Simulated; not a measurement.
# I(V) of Pd(111) + 3 layers Ir(111) / 4.0 Å vacuum / Pd(111)

How does Pd(111) + 3 layers Ir(111) / 4.0 Å vacuum / Pd(111) conduct as the bias rises, and where does the voltage fall?

Method: plane-wave DFT, PBE, PAW files; density and current solved under bias between two reservoirs (Landauer), atoms on ideal sites; PAW set soft_1.

### Step 1. Starting point

The cell holds 25 atoms: 22 Pd and 3 Ir. Its edges and angles: a = 2.751 Å, b = 2.751 Å, c = 69.437 Å, α = 90.0°, β = 90.0°, γ = 120.0°. It derives from Pd and Ir. Regions: left lead, 14 atoms (11 Pd and 3 Ir); right lead, 11 atoms (11 Pd). Vacuum lies along c.

### Step 2. Current against voltage

The density is solved on a 8×8 mesh with one point along the slab's normal, since vacuum closes the cell; the transmission takes a finer 18×18 mesh, because tunnelling weighs small parts of the zone. The current is taken at 300 K, and the energy step of 0.036 eV resolves that Fermi function; the density is filled with the wider smearing of 0.1 eV, which the coarser mesh needs. The outer part of each lead acts as a reservoir. Both signs of the bias are run because the two electrodes differ.

File input.yaml:

```yaml
crystal:
  lattice:
    - [2.7505039575, 0.0, 0.0]
    - [-1.3752519787, 2.3820063004, 0.0]
    - [0.0, 0.0, 69.4374498658]
  atoms:
    - { symbol: Pd, position: [0.0, 0.0, 0.1008101538] }
    - { symbol: Pd, position: [0.3333333333, 0.6666666667, 0.1331526013] }
    - { symbol: Pd, position: [0.6666666667, 0.3333333333, 0.1654950488] }
    - { symbol: Pd, position: [0.0, 0.0, 0.1978374963] }
    - { symbol: Pd, position: [0.3333333333, 0.6666666667, 0.2301799438] }
    - { symbol: Pd, position: [0.6666666667, 0.3333333333, 0.2625223913] }
    - { symbol: Pd, position: [0.0, 0.0, 0.2948648388] }
    - { symbol: Pd, position: [0.3333333333, 0.6666666667, 0.3272072863] }
    - { symbol: Pd, position: [0.6666666667, 0.3333333333, 0.3595497338] }
    - { symbol: Pd, position: [0.0, 0.0, 0.3918921813] }
    - { symbol: Pd, position: [0.3333333333, 0.6666666667, 0.4242346288] }
    - { symbol: Ir, position: [0.6666666667, 0.3333333333, 0.4559565959] }
    - { symbol: Ir, position: [0.0, 0.0, 0.4870580824] }
    - { symbol: Ir, position: [0.3333333333, 0.6666666667, 0.518159569] }
    - { symbol: Pd, position: [0.0, 0.0, 0.5757653712] }
    - { symbol: Pd, position: [0.3333333333, 0.6666666667, 0.6081078187] }
    - { symbol: Pd, position: [0.6666666667, 0.3333333333, 0.6404502662] }
    - { symbol: Pd, position: [0.0, 0.0, 0.6727927137] }
    - { symbol: Pd, position: [0.3333333333, 0.6666666667, 0.7051351612] }
    - { symbol: Pd, position: [0.6666666667, 0.3333333333, 0.7374776087] }
    - { symbol: Pd, position: [0.0, 0.0, 0.7698200562] }
    - { symbol: Pd, position: [0.3333333333, 0.6666666667, 0.8021625037] }
    - { symbol: Pd, position: [0.6666666667, 0.3333333333, 0.8345049512] }
    - { symbol: Pd, position: [0.0, 0.0, 0.8668473987] }
    - { symbol: Pd, position: [0.3333333333, 0.6666666667, 0.8991898462] }
kpoints:
  mp_grid: { grid: [8, 8, 1] }
hamiltonian:
  xc: pbe
  pseudopotentials: { kind: paw, paw: { folder: soft_1 } }
scf:
  occupations: { method: fermi_dirac, width: 0.1 }
  max_iter: 80
output:
  current_voltage:
    leads: [[4, 5], [18, 19]]
    bias: [0.5, -0.5, 1.0, -1.0]
    kmesh: [18, 18]
    de: 0.036
    electrode_ends: [13, 14]
  write_potential: true
  write_density: true
  volumetric_format: npy
  elf: true
```

Run with:

```sh
$ dft run input.yaml --threads 4 --pin off --max-ram 15360MiB --backend cpu --events-out ev --progress --plain --runs-dir out
```

Numbers of over 12 decimals in the logs are rounded to 6 here.

Output:

```text
Engine: dft, aarch64-unknown-linux-gnu
Pseudopotentials: kind: paw
Pseudopotential: Pd, paw, valence charge 18, recommended cutoff 420 eV (normal), soft_1/Pd.paw
Pseudopotential: Ir, paw, valence charge 17, recommended cutoff 420 eV (normal), soft_1/Ir.paw
Functional definition: PBE
  parameter kappa = 0.804
  parameter beta = 0.066725
  exchange = pbe_x(kappa = kappa, mu = beta*pi^2/3)
  correlation = pbe_c(beta = beta)
Crystal: 25 atoms, lattice volume = 454.935 Å³
Basis set: ecut = 420 eV, 8915 PW (Γ)
Bands: 269, of which v1, the nominal top of the filled ones, is band 224 counted from 1 (223 counted from 0)
Symmetry: 6 space group operations
Space group: P3m1 (ITA 156), of the structure as read, at distance tolerance 7.7e-5 Å
k-points: 10 of 64 (time reversal used)
Non-local potential: Pd, projectors of the file, l = 0: 2, l = 1: 2, l = 2: 2, l = 3: 1
Non-local potential: Ir, projectors of the file, l = 0: 3, l = 1: 2, l = 2: 2, l = 3: 1
PAW form: soft (Blöchl's): semilocal exchange-correlation on the pseudo side does not see the compensation charge
PAW one-centre angular grid: Pd, 590 points (default); XC on 64 Gauss nodes
PAW one-centre angular grid: Ir, 590 points (default); XC on 64 Gauss nodes
Initial wavefunctions: pseudopotential atomic-orbital guess
Functional: x = pbe(κ = 0.804, μ = 0.219515), c = pbe(β = 0.066725)
SCF iter   1: F=—  HF=-189252.701034 eV  |F-HF|=—  |Δ(HF+E_count)|=         —  Δρ=1.81e-1  dr2=4.28e3  ethr=3.10e-3  ⟨swp⟩=5.9  Hψ=9913  notcnv=0  defer=80
preconditioner: auto → LDOS  [metal: Δε(μ)=0.004 eV  Ē_g=7.682 eV  σ=0.100 eV  W_gap=0.01  n_scr=150 (ndim 8)  ℏωp=27.4 eV  f_vac=0.180  D(μ)=45.87/eV (n_scr^D=544)  β→1.0]
SCF iter   2: F=—  HF=-189311.614274 eV  |F-HF|=—  |Δ(HF+E_count)|=    5.89e1  Δρ=2.80e-1  dr2=1.98e4  ethr=3.10e-3  ⟨swp⟩=3.6  Hψ=7088  notcnv=0  defer=189  recentre
SCF iter   3: F=—  HF=-189218.865214 eV  |F-HF|=—  |Δ(HF+E_count)|=    9.27e1  Δρ=9.42e-2  dr2=1.71e3  ethr=3.10e-3  ⟨swp⟩=3.3  Hψ=6530  notcnv=0  defer=237
SCF iter   4: F=—  HF=-189212.598388 eV  |F-HF|=—  |Δ(HF+E_count)|=    6.27e0  Δρ=2.44e-2  dr2=6.15e1  ethr=3.10e-3  ⟨swp⟩=2.4  Hψ=3241  notcnv=0  defer=204
SCF iter   5: F=—  HF=-189212.376640 eV  |F-HF|=—  |Δ(HF+E_count)|=   2.22e-1  Δρ=1.20e-2  dr2=2.22e0  ethr=3.10e-3  ⟨swp⟩=2.0  Hψ=4844  notcnv=0  defer=209
SCF iter   6: F=—  HF=-189212.225176 eV  |F-HF|=—  |Δ(HF+E_count)|=   1.51e-1  Δρ=5.03e-3  dr2=3.29e0  ethr=4.97e-4  ⟨swp⟩=2.2  Hψ=4167  notcnv=0  defer=214
SCF iter   7: F=—  HF=-189212.207462 eV  |F-HF|=—  |Δ(HF+E_count)|=   1.77e-2  Δρ=1.80e-3  dr2=1.51e-1  ethr=4.97e-4  ⟨swp⟩=1.7  Hψ=3073  notcnv=0  defer=207
SCF iter   8: F=—  HF=-189212.204939 eV  |F-HF|=—  |Δ(HF+E_count)|=   2.52e-3  Δρ=9.09e-4  dr2=9.21e-2  ethr=3.37e-5  ⟨swp⟩=2.0  Hψ=3505  notcnv=0  defer=207
SCF iter   9: F=—  HF=-189212.204747 eV  |F-HF|=—  |Δ(HF+E_count)|=   1.91e-4  Δρ=3.31e-4  dr2=5.47e-3  ethr=2.06e-5  ⟨swp⟩=1.8  Hψ=2541  notcnv=0  defer=207
SCF iter  10: F=—  HF=-189212.204675 eV  |F-HF|=—  |Δ(HF+E_count)|=   7.25e-5  Δρ=2.00e-4  dr2=4.22e-3  ethr=1.22e-6  ⟨swp⟩=2.0  Hψ=3388  notcnv=0  defer=207
SCF iter  11: F=—  HF=-189212.204652 eV  |F-HF|=—  |Δ(HF+E_count)|=   2.24e-5  Δρ=7.57e-5  dr2=1.01e-4  ethr=9.45e-7  ⟨swp⟩=1.0  Hψ=2483  notcnv=0  defer=207
SCF iter  12: F=—  HF=-189212.204670 eV  |F-HF|=—  |Δ(HF+E_count)|=   1.80e-5  Δρ=3.27e-5  dr2=1.62e-5  ethr=2.27e-8  ⟨swp⟩=2.2  Hψ=3523  notcnv=0  defer=207
SCF iter  13: F=—  HF=-189212.205035 eV  |F-HF|=—  |Δ(HF+E_count)|=   3.65e-4  Δρ=1.34e-5  dr2=2.88e-6  ethr=3.62e-9  ⟨swp⟩=2.0  Hψ=3413  notcnv=0  defer=207
SCF iter  14: F=—  HF=-189212.205035 eV  |F-HF|=—  |Δ(HF+E_count)|=   9.04e-8  Δρ=5.63e-6  dr2=6.40e-7  ethr=6.45e-10  ⟨swp⟩=1.6  Hψ=2748  notcnv=0  defer=207
SCF iter  15: F=—  HF=-189212.205035 eV  |F-HF|=—  |Δ(HF+E_count)|=   1.08e-8  Δρ=2.65e-6  dr2=1.55e-7  ethr=1.43e-10  ⟨swp⟩=1.8  Hψ=3418  notcnv=0  defer=207
SCF iter  16: F=-189212.205035 eV  HF=-189212.205035 eV  |F-HF|=1.25e-8  |Δ(HF+E_count)|=   2.30e-9  Δρ=7.56e-7  dr2=1.24e-8  ethr=2.24e-11  ⟨swp⟩=12.9  Hψ=9821  notcnv=0
SCF 1 converged in 16 iterations: F = -189212.205035 eV  dr2 = 1.24e-8
  greatest PAW one-centre occupation: 1.000 electrons in one spin orbital (limit 2), on the Ir atom at site 11 (counted from 0), in its partial waves of l = 0
bias +0 V, iteration  1: dr2 2.70e-1 eV, mean Fermi level 15.4441 eV
bias +0 V, iteration  2: dr2 7.22e-3 eV, mean Fermi level 15.4426 eV
bias +0 V, iteration  3: dr2 2.93e-3 eV, mean Fermi level 15.4463 eV
bias +0 V, iteration  4: dr2 3.51e-4 eV, mean Fermi level 15.4444 eV
bias +0 V, iteration  5: dr2 4.33e-5 eV, mean Fermi level 15.4448 eV
bias +0 V, iteration  6: dr2 9.58e-6 eV, mean Fermi level 15.4450 eV
bias +0 V, iteration  7: dr2 1.93e-6 eV, mean Fermi level 15.4449 eV
bias +0 V, iteration  8: dr2 3.22e-7 eV, mean Fermi level 15.4448 eV
bias +0 V, iteration  9: dr2 3.09e-8 eV, mean Fermi level 15.4449 eV
bias +0.5 V, iteration  1: dr2 2.73e3 eV, mean Fermi level 15.4707 eV
bias +0.5 V, iteration  2: dr2 5.56e2 eV, mean Fermi level 15.4258 eV
bias +0.5 V, iteration  3: dr2 8.35e0 eV, mean Fermi level 15.4301 eV
bias +0.5 V, iteration  4: dr2 4.91e-1 eV, mean Fermi level 15.4254 eV
bias +0.5 V, iteration  5: dr2 1.22e-2 eV, mean Fermi level 15.4240 eV
bias +0.5 V, iteration  6: dr2 3.09e-3 eV, mean Fermi level 15.4240 eV
bias +0.5 V, iteration  7: dr2 2.68e-3 eV, mean Fermi level 15.4243 eV
bias +0.5 V, iteration  8: dr2 5.05e-4 eV, mean Fermi level 15.4241 eV
bias +0.5 V, iteration  9: dr2 8.15e-5 eV, mean Fermi level 15.4239 eV
bias +0.5 V, iteration 10: dr2 2.91e-5 eV, mean Fermi level 15.4240 eV
bias +0.5 V, iteration 11: dr2 1.12e-5 eV, mean Fermi level 15.4240 eV
bias +0.5 V, iteration 12: dr2 3.81e-7 eV, mean Fermi level 15.4240 eV
bias +0.5 V, iteration 13: dr2 1.34e-7 eV, mean Fermi level 15.4240 eV
bias +0.5 V, iteration 14: dr2 1.19e-7 eV, mean Fermi level 15.4240 eV
bias +0.5 V, iteration 15: dr2 5.71e-8 eV, mean Fermi level 15.4240 eV
[...]
bias -1 V, iteration 18: dr2 7.11e-6 eV, mean Fermi level 15.4821 eV
bias -1 V, iteration 19: dr2 4.10e-6 eV, mean Fermi level 15.4821 eV
bias -1 V, iteration 20: dr2 2.64e-6 eV, mean Fermi level 15.4821 eV
bias -1 V, iteration 21: dr2 6.14e-7 eV, mean Fermi level 15.4821 eV
bias -1 V, iteration 22: dr2 7.58e-7 eV, mean Fermi level 15.4821 eV
bias -1 V, iteration 23: dr2 1.81e-7 eV, mean Fermi level 15.4821 eV
bias -1 V, iteration 24: dr2 2.72e-7 eV, mean Fermi level 15.4821 eV
bias -1 V, iteration 25: dr2 3.47e-8 eV, mean Fermi level 15.4821 eV
transmission: 160 of 1591 steps passed
transmission: 319 of 1591 steps passed
[...]
transmission: 1665 of 1665 steps passed
WARN: The output density's exchange-correlation potential varies sharply where the density is thin. Do not read a vacuum level from v_tot or v_xc, or from such a field of the output density. On a cell that repeats whose density bears no net charge and no dipole along the vacuum's axis use v_es (v_loc + v_h of the components); under efield.dipole_correction with no amplitude use v_es + v_field, which holds any externa [...]
SCF converged after 16 iterations
Free energy (F): -189212.205035 eV
Harris-Foulkes:  -189212.205035 eV  (|F-HF|=1.25e-8)
Internal energy: -189210.739232 eV  (E = F + TS)
E sigma→0 (E₀):  -189211.472134 eV
Entropy (-TS):   -1.465803 eV (-58.632 meV/atom)
Fermi energy:    15.439956 eV
--- Per-component energies (eV) ---
  E_band       = -5499.622548
  E_kinetic    = 11491.823769
  E_local      = -844481.134515  (includes V_loc(G=0)·N_el)
  E_nonlocal   = 8726.046103
  E_hartree    = 416807.490558
  E_xc         = -3737.747847
  E_vxc        = -4623.456787  (∫ρ·V_xc dr)
  E_paw        = -111634.738149  (= ΣΔE_a)
  E_vpaw       = -10227.823663  (= ΣTr[D̂ρ^β])
  E_aug_tail   = 0.006382  (compensation charges beyond the density's cutoff)
  E_ewald      = 333617.514466
  E_smearing   = -1.465803  (= −TS)
  E_closure    = -0.000000  (closes the sum)
  Σ components = -189212.205035   (vs F -189212.205035, Δ=0.00e0)
--- Band table (eV; the first three rows and the last of 10) ---
  k-point 0: bands = [... 220 lower, 14.5460, 14.5460, 14.6506, 14.6941, 14.6941, 14.7763, 14.7763, 14.9352, ... 41 higher]
  k-point 1: bands = [... 220 lower, 14.4001, 14.4285, 14.5082, 14.5432, 14.5977, 14.6397, 14.7161, 14.8155, ... 41 higher]
  k-point 2: bands = [... 220 lower, 14.6442, 14.6470, 14.7389, 14.7609, 14.7683, 14.8922, 14.9419, 14.9768, ... 41 higher]
  k-point 9: bands = [... 220 lower, 15.3852, 15.3925, 15.6110, 15.8065, 16.1158, 20.0171, 20.2407, 20.2601, ... 41 higher]
--- Current–voltage curve ---
  leads      : [4, 5] from 7.00 to 29.46 and [18, 19] from 39.98 to 62.44 Å, reservoirs outside 21.29 and 48.15
  electrodes : end at 35.98 and 39.98 Å
  density    : 302 bands, filled at a thermal energy of 1.000e-1 eV; current at 300 K
  bias (V)   current (A)   every other point   every other energy   edges, levels   drop (V)   electrons moved   misfit (meV)   iterations
        +0      0.0000e0            0.0000e0             0.0000e0        0.0000e0     +0.000            0.00e0           32.1   9
      +0.5     8.2892e-6           8.1568e-6            8.3010e-6       2.6373e-8     +0.463           8.58e-3           31.5   15
      -0.5    -9.8429e-6          -1.0187e-5           -9.8778e-6       1.4904e-7     -0.450          -6.85e-3           33.9   11
        +1     1.6670e-5           1.7206e-5            1.6667e-5       1.0201e-8     +0.927           1.67e-2           30.8   24
        -1    -1.7861e-5          -1.8009e-5           -1.7898e-5       1.3237e-8     -0.896          -1.02e-2           37.1   25
  At 0 V the conductance is 1.8070e-5 S, 2.7581e14 S/m².
```

It took 22 min on 4 threads of Arm Neoverse V1, shared host; peak memory 3.6 GiB; 75 min of CPU time.

Numbers from this step:

```yaml
free_energy: -189212.2050 eV
energy_at_zero_smearing: -189211.4721 eV
fermi_energy: 15.44 eV
conductance_at_0_v: 2.76e14 S/m²
conductance_at_0_v_per_cell: 0.2332 G₀
current_at_0p5_v: 8.29e-6 A
voltage_drop_at_0p5_v: 0.4633 V
current_at_minus_0p5_v: -9.84e-6 A
voltage_drop_at_minus_0p5_v: -0.4497 V
current_at_1_v: 1.67e-5 A
voltage_drop_at_1_v: 0.9275 V
current_at_minus_1_v: -1.79e-5 A
voltage_drop_at_minus_1_v: -0.8962 V
cell_area: 6.552 Å²
i_v_at_the_lowest_positive_bias_per_cell: 0.2140 G₀
```

Cell area 6.552 Å². The current through one cell, I by bias:

```csv
bias (V),"current through one cell, I (μA)"
-1.000,-17.9
-0.500,-9.84
0.000,0
0.500,8.29
1.000,16.7
```

Curves for up to five of the biases; the window between the two Fermi levels is ±V/2. Table of transmission per spin, zone mean by energy, zero at the mean Fermi level; read off at these points:

```csv
energy (eV),0 V,0.5 V,-0.5 V,1 V,-1 V
-0.792,-,-,-,0.381,0.320
-0.720,-,-,-,0.397,0.290
-0.648,-,-,-,0.361,0.287
-0.540,-,0.313,0.355,0.299,0.276
-0.468,-,0.296,0.320,0.289,0.264
-0.396,-,0.263,0.327,0.245,0.282
-0.324,-,0.287,0.256,0.224,0.368
-0.252,0.316,0.278,0.265,0.198,0.286
-0.144,0.259,0.236,0.325,0.181,0.193
-0.072,0.243,0.217,0.342,0.200,0.212
0.000,0.224,0.186,0.228,0.221,0.249
0.072,0.246,0.193,0.193,0.225,0.251
0.144,0.208,0.189,0.207,0.220,0.262
0.252,0.186,0.204,0.209,0.215,0.189
0.324,-,0.216,0.204,0.203,0.164
0.396,-,0.181,0.173,0.195,0.165
0.468,-,0.191,0.155,0.212,0.186
0.540,-,0.208,0.159,0.230,0.164
0.648,-,-,-,0.190,0.165
0.720,-,-,-,0.200,0.172
0.792,-,-,-,0.234,0.179
```

The open channels of the leads at 0 V, zone mean by energy, zero at the Fermi level:

```
energy (eV)  channels left  channels right
     -0.288           1.98            1.98
     -0.252           2.07            2.13
     -0.216           2.02            2.02
     -0.180           2.04            1.94
     -0.144           1.89            1.83
     -0.108           1.87            1.81
     -0.072           1.62            1.59
     -0.036           1.52            1.43
      0.000           1.34            1.30
      0.036           1.02            1.02
      0.072           1.00            1.04
      0.108          0.910           0.910
      0.144          0.910           0.910
      0.180          0.929           0.818
      0.216          0.651           0.651
      0.252          0.651           0.605
      0.288          0.485           0.485
```

Hartree potential energy less that at 0 V, planar mean against z:

```
z (Å)  0.5 V (eV)  -0.5 V (eV)  1 V (eV)  -1 V (eV)
    0     -0.0241       0.0162   -0.0433      0.034
    5       0.202       -0.205     0.406     -0.411
   10       0.228       -0.229     0.458     -0.459
   15       0.218       -0.219     0.436     -0.437
   20       0.213       -0.211     0.424     -0.430
   25       0.221       -0.211     0.443     -0.429
   30       0.197       -0.179     0.391     -0.346
   35       0.192       -0.162     0.377     -0.272
   40      -0.242        0.230    -0.499      0.430
   45      -0.251        0.237    -0.506      0.470
   50      -0.247        0.235    -0.493      0.465
   55      -0.262        0.258    -0.521      0.513
   60      -0.271        0.269    -0.540      0.537
   65      -0.224        0.218    -0.444      0.437
```

Electrostatic potential energy in the ca plane at fractional y = 0.000, with atoms of Pd and Ir within 0.2 Å of it. With pseudopotentials it is smooth inside the atoms' cores, unlike the true potential.

Values in eV, 5 rows by 16 columns, each cell a mean:
```
 16  18  16  13 -33 -10  16  16  16  13  -7 -45   4  14  18  20
  5  15   3  15   3  11   9   8   9   0  10  -4  12  -2  14  20
 -3  13  -5  14  14  16   4   2   5  -9  14  11  13 -12  12  20
 10  16   9  15 -10   4  12  12  12   6   5 -21  10   5  16  20
 17  19  17  12 -40 -15  17  17  17  15 -12 -49   1  15  19  20
```
Columns run along c (16.0 Å, from fractional 0.32 to 0.56 of the cell; values clipped at the 3rd and 97th percentile), rows up along a (2.8 Å). Atoms in or near the plane, at fractional coordinates: Pd at (0.39, 0.00), Ir at (0.49, 0.00).

ELF in the ca plane at fractional y = 0.000, with atoms of Pd and Ir within 0.2 Å of it. It is the smooth field of the valence electrons, not physical close to the nuclei.

Ten even steps from '0' (0.05) to '9' (0.57), each cell a mean:
```
22222222324744652322222344444898964444543100
33222233223666642233223344444689854444443100
55322355322344322355433456544455444456543100
66422466522222222466534467644445444577643100
65322466422233222366434456644444444466543100
43222344322566532234323444444578644444543100
22222222223765752222222344444799964444543100
22212223324633552332212344444897974445543100
```
Columns run along c (16.0 Å, from fractional 0.32 to 0.56 of the cell), rows up along a (2.8 Å). Atoms in or near the plane, at fractional coordinates: Pd at (0.39, 0.00), Ir at (0.49, 0.00).

Valence density in the ca plane at fractional y = 0.000, with atoms of Pd and Ir within 0.2 Å of it. It is the smooth field of the valence electrons, not physical close to the nuclei.

Ten steps, logarithmic in the rise over the least value, from '0' (0 e/Å³) to '9' (15 e/Å³), each cell a mean:
```
21111111123799842112111122223688853222210000
32211222222577632223211233323567642233211000
44222344322344322244322344432344322344321000
55322355321122212355432355432222222355421000
54322344321223212345422345432233322345421000
33211233222466422233322233322456532333321000
22111122223688742122211222223678753222210000
11111111124799852111111122223789853222210000
```
Columns run along c (16.0 Å, from fractional 0.32 to 0.56 of the cell), rows up along a (2.8 Å). Atoms in or near the plane, at fractional coordinates: Pd at (0.39, 0.00), Ir at (0.49, 0.00).

The biased cycles converged, and the potential of a lead differs from one period to the next by at most 37 meV, within some hundredths of an eV as wanted.

By hand: at 1 V the transmission averages 0.214 per spin between −V/2 and V/2, so I ≈ G0 T V = 7.748×10⁻⁵ S × 0.214 × 1 V = 1.7e-5 A, against 1.7e-5 A from the program's sum.

### Step 3. Differences of the sweep

This step: plane-wave DFT, PBE, PAW files; density and current solved under bias between two reservoirs (Landauer), differences of the sweep; PAW set soft_1.

The dI/dV by differences by bias:

```csv
bias (V),dI/dV by differences (G0 a cell)
-0.750,0.207
-0.250,0.254
0.250,0.214
0.750,0.216
```

Rectification, by row:

```csv
|V| (V),I(+V) / |I(-V)|
0.5,0.8422
1,0.9333
```

### Step 4. What came out

```json
{
  "conductance at 0 V": "2.8e14 S/m²",
  "current density at -1 V": "-2.73e14 A/m²",
  "current density at -0.5 V": "-1.50e14 A/m²",
  "current density at 0.5 V": "1.27e14 A/m²",
  "current density at 1 V": "2.54e14 A/m²",
  "voltage drop at 1 V": "0.927 V"
}
```

**Reading.** The junction passes 2.5e14 A/m² at 1 V and has a conductance of 2.8e14 S/m² at 0 V. With 0.23 G0 per surface cell the junction lies between tunnelling and contact. 92.7 % of the bias falls between the cuts in the two leads at 1 V, the rest at the reservoirs. From 0.5 to 1 V in size, I/V changes by a factor of 1.0 on the positive branch (near linear) and 0.91 on the negative one (near linear). At ±1 V the two directions differ by 7.1 % (4.7 % on the half mesh), too little to show a rectification. On every other k-point the current differs by up to 3.5 % (at -0.5 V), a sign, though no proof, that the mesh serves. Spin-orbit coupling is left out, which matters for Ir. Ir(111) is stretched by 1.3 % in plane to fit Pd(111), at its own atomic volume.

[Logs are printed without paths, hosts, clocks, repeated set-up lines and the standing remarks that a program may print on its own settings, such as how far it seeks lower states.]

[Hosts, paths, dates, database ids (printed as entryN), source tags and the programs' standing remarks are cut or masked in the printed files.]
